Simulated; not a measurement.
# Quasiparticle gap of WSSe/WSSe (multilayer of trigonal-prismatic sheets), part 3 of 3

Wanted: the fundamental gap of WSSe/WSSe (multilayer of trigonal-prismatic sheets) with a many-body correction, and what it costs.

LDA, then G0W0 on it, plane waves, PAW. Known limits of the many-body steps: not at the basis limit; coarse mesh for a sheet; no spin-orbit coupling.

So far. Step 3 (The LDA band structure): The gap is indirect, with the least direct gap 0.25 eV higher. Step 4 (One-shot GW): The gap on the mesh goes from 1.13 eV to 1.71 eV, a correction of +0.59 eV. Between the two edge states, bare exchange in place of the xc potential would open the gap by 4.81 eV, and correlation takes back 4.22 eV. The start differs from the 1.04 eV found before because this mesh misses an edge.

## 5. Spin-orbit coupling

The many-body steps leave out spin-orbit coupling, so its effect is taken from a two-component run, with twice the bands.

This step: DFT, LDA with spin-orbit coupling, plane waves, PAW; PAW set soft_1.

The input, input.yaml:

```yaml
crystal:
  lattice:
    - [3.1864579694, 0.0, 0.0]
    - [-1.5932289847, 2.7595535496, 0.0]
    - [0.0, 0.0, 42.1]
  atoms:
    - { symbol: W, position: [0.3333333333, 0.6666666667, 0.4279792488] }
    - { symbol: S, position: [0.6666666667, 0.3333333333, 0.4643097238] }
    - { symbol: Se, position: [0.6666666667, 0.3333333333, 0.3876517876] }
    - { symbol: W, position: [0.6666666667, 0.3333333333, 0.576093483] }
    - { symbol: S, position: [0.3333333333, 0.6666666667, 0.6123482124] }
    - { symbol: Se, position: [0.3333333333, 0.6666666667, 0.535689296] }
  periodic: [true, true, false]
kpoints:
  mp_grid: { grid: [9, 9, 1] }
  band_path:
    path:
      - [0.0, 0.0, 0.0]
      - [0.5, 0.0, 0.0]
      - [0.3333333333, 0.3333333333, 0.0]
      - [0.1666666667, 0.1666666667, 0.0]
    npoints: 1
hamiltonian:
  xc: lda
  pseudopotentials: { kind: paw_fr, paw: { folder: soft_1 }, xc_functional: pbe }
scf:
  occupations: { method: fermi_dirac, width: 0.02 }
  n_extra_bands: 12
magnetization:
  noncollinear: true
  spin_orbit: true
output:
  eigenvalues: true
  forces: true
  stress: true
```

Run with:

```bash
$ dft run input.yaml --threads 3 --pin off --max-ram 92160MiB --backend cuda --events-out ev --progress --plain --runs-dir out --devices 1 --max-vram 13GiB
```

Numbers of over 12 decimals in the logs are rounded to 6 here.

The program printed:

```text
[...]
GPUs: using 1 of 1 available (devices: 1).
[...]
non-collinear run that drives no moment, with spin-orbit: no starting moment large enough to seed its density (crystal.atoms[].spin), no starting occupations that ask for one, no magnetisation constraint and no magnetic field, so the semilocal B_xc is pinned to zero
[...]
GPU FFT provider: cuFFT
GPU libraries: cuBLAS 13.8.2, cuFFT 12.4.0, cuSOLVER 12.3.4
Crystal: 6 atoms, lattice volume = 370.194 Å³
Basis set: ecut = 420 eV, 7281 PW (Γ)
Bands: 84, of which v1, the nominal top of the filled ones, is band 72 counted from 1 (71 counted from 0)
Symmetry: 6 space group operations + 6 with time reversal
[...]
k-points: 12 of 81 (time reversal used)
Projection manifold: j_resolved (fully-relativistic pseudo-atomic orbitals)
[...]
GPU buffer pool allocated for 165888 grid points (all kernels)
[...]
SCF iter   1: F=—  HF=-32819.900057 eV  |F-HF|=—  |Δ(HF+E_count)|=         —  Δρ=2.19e-2  dr2=3.05e0  dr2_m=0.00e0 (ungated)  ethr=3.10e-3  |M|=0.00e0 ∫|m|=0.00e0 μB  |m|>n=0.0e0 m-floor=0.0e0 τ_xc=0.0e0  β_m=0.30  ⟨swp⟩=12.3  Hψ=6849  notcnv=0
[...]
spin=Noncollinear: Resta preconditioning applied to the charge; magnetization (m_x, m_y, m_z) channels mix plain (no charge-response kernel on spin).
[...]
site 0: m = (+0.0000, +0.0000, +0.0000) μB, |m| = 0.0000 μB  (R = 0.99 Å)
  site 1: m = (+0.0000, +0.0000, +0.0000) μB, |m| = 0.0000 μB  (R = 0.99 Å)
  site 2: m = (+0.0000, +0.0000, +0.0000) μB, |m| = 0.0000 μB  (R = 1.03 Å)
  site 3: m = (+0.0000, +0.0000, +0.0000) μB, |m| = 0.0000 μB  (R = 0.99 Å)
  site 4: m = (+0.0000, +0.0000, +0.0000) μB, |m| = 0.0000 μB  (R = 0.99 Å)
  site 5: m = (+0.0000, +0.0000, +0.0000) μB, |m| = 0.0000 μB  (R = 1.03 Å)
Free energy (F): -32818.996867 eV
[...]
Internal energy: -32818.996867 eV  (E = F + TS)
E sigma→0 (E₀):  -32818.996867 eV
Fermi energy:    -4.707507 eV
[...]
--- Forces (eV/Å), atoms counted from 1 ---
  atom   1  W      0.00000000     0.00000000     0.00661472
  atom   2  S      0.00000000    -0.00000000     0.00452802
  atom   3  Se    -0.00000000    -0.00000000    -0.00959718
  atom   4  W     -0.00000000    -0.00000000     0.00756495
  atom   5  S      0.00000000     0.00000000     0.00264807
  atom   6  Se     0.00000000     0.00000000    -0.01177487
  max |Σ_I F_I| component: 1.63e-5 eV/Å
--- 2D stress c σ (N/m, compression-positive) ---
       -0.042933       0.000000       0.000000
       -0.000000      -0.042933       0.000000
        0.000000       0.000000       0.000000
  P = ½ c Tr σ = -0.0429 N/m
--- Band table (eV; the first three rows and the last of 12) ---
  k-point 0: bands = [... 68 lower, -5.9205, -5.9205, -5.2036, -5.2036, -2.9825, -2.9825, -2.8795, -2.8795, ... 8 higher]
  k-point 1: bands = [... 68 lower, -5.9721, -5.9251, -5.4521, -5.4273, -3.3474, -3.2871, -3.0838, -2.9835, ... 8 higher]
  k-point 2: bands = [... 68 lower, -6.5565, -6.5354, -6.0457, -6.0103, -3.9827, -3.8140, -3.3011, -3.2993, ... 8 higher]
  k-point 11: bands = [... 68 lower, -6.1973, -5.7857, -5.5725, -5.1669, -4.1459, -4.1030, -3.5428, -3.4938, ... 8 higher]
  ° read free of the cell's end (the report's vacuum.weakly_bound_levels)
[key lines of the parts left out:]
SCF converged after 12 iterations
Magnetization: |M| = 0.0000 μB,  M = (+0.0000, +0.0000, +0.0000) μB
```

The job ended after 10 s (1 × NVIDIA H100 80GB HBM3 (shared by 6 runs) with 3 threads of AMD EPYC 7R13 (Zen 3), shared host; peak memory 1.1 GiB).

Numbers from this step:

| Quantity | Value |
| --- | --- |
| gap | 0.8696 eV |
| valence top at | K |
| conduction bottom at | k = (0.167, 0.167, 0.000) |
| least direct gap | 1.021 eV |
| cell height | 42.1 Å |
| thickness between outer atoms | 9.460 Å |
| ionisation potential (top face) | 5.824 eV |
| electron affinity (top face) | 4.954 eV |

The gap stands −0.17 eV against LDA, and the valence top moves to (0.333, 0.333, 0.000).

With spin-orbit coupling the LDA gap goes from 1.039 eV to 0.870 eV, a change of −0.170 eV, read at the same corners and edge points and on the mesh. Added to the G0W0 gap, 1.625 eV (1.714 eV on the mesh, less 0.089 eV for edges off it), it gives 1.455 eV.

## 6. Outcome

```yaml
lda_gap: 1.04 eV, indirect
g0w0_gap_on_the_mesh: 1.71 eV, from k = Γ to k = (0.111, 0.222, 0.000)
g0w0_gap_over_the_zone_rigid_shift: 1.62 eV
with_the_spin_orbit_change: 1.45 eV
gw_settings: 9×9×1 mesh, 492 empty bands, screening to 70 eV, PAW set soft_1 files
known_limits: not at the basis limit; coarse mesh for a sheet
```

The correction moves the gap on the mesh from 1.13 eV to 1.71 eV (+0.59 eV): the valence edge shifts by +0.15 eV and the conduction edge by +0.73 eV on the run's own scale; in a sheet such absolute shifts are far from their band limit. Z is 0.75 and 0.76 at the edges, as usual for well-defined quasiparticles. The GW step took 76 s, about 10 times the 7.5 s of the LDA step. The run is at finite bands, cutoff and mesh; with a second rung (232 bands and 38 eV gave 1.67 eV, 528 bands and 70 eV 1.71 eV), a line in one over the bands estimates the limit at 1.75 eV on this mesh. The coupling also moves a band edge to another k point, so its change of the gap does not carry over to G0W0 exactly. The mesh in the plane is coarse for a sheet; gap and any exciton binding can still move on denser ones.

[Paths, hosts, dates, memory and timing lines, banners, echoed tables and standing remarks are left out of the program output.]

[Logs are printed without paths, hosts, clocks, repeated set-up lines and the standing remarks that a program may print on its own settings, such as how far it seeks lower states.]

[Runs of the session that timed out or met a known fault of the program may be left out.]

[Cells called generated may have been cut or substituted from an entry of the Crystallography Open Database or the Materials Project.]

[Hosts, paths, dates, database ids (printed as entryN), source tags and the programs' standing remarks are cut or masked in the printed files.]
